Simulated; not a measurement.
Entries from a set of simulations; values are calculated unless marked as measured.

### Y2CF2 monolayer: the cell at rest

The cell holds 5 atoms: 1 C, 2 Y and 2 F. Its edges and angles: a = 3.534 Å, b = 3.534 Å, c = 33.200 Å, α = 90.0°, β = 90.0°, γ = 120.0°. Vacuum lies along c.

```
C Y F
1.0
     3.53414    0.00000    0.00000
    -1.76707    3.06066    0.00000
     0.00000    0.00000   33.20000
C Y F
1 2 2
Direct
  0.00000 0.00000 0.30120
  0.33333 0.66667 0.34231
  0.66667 0.33333 0.26010
  0.66667 0.33333 0.37696
  0.33333 0.66667 0.22545
```

- method: DFT PBEsol, scalar-relativistic, plane waves, PAW
- program: unnamed code
- settings of one run: cutoff 420 eV, 12×12×1 k-mesh, fixed occupations
- cost: 4 runs, 25 s in all on 8 threads of Arm Neoverse V2, shared host (the runs of this entry)
- notes: Values taken over the cell’s volume include its vacuum. The starting cell was built on a prototype and not taken from a measurement.
- space group after relaxation (within 0.01 Å): P-3m1
- lattice constant a: 3.534 Å
- lattice constant b: 3.534 Å
- area per atom: 2.16 Å²
- gap on the k-mesh: 1.06 eV

The largest force component left is 0.13 meV/Å, within the tolerances set. The relaxation keeps the symmetry of its start, so it says nothing on stability against lower symmetry.

[Logs are printed without paths, hosts, clocks, repeated set-up lines and the standing remarks that a program may print on its own settings, such as how far it seeks lower states.]

[Hosts, paths, dates, database ids (printed as entryN), source tags and the programs' standing remarks are cut or masked in the printed files.]
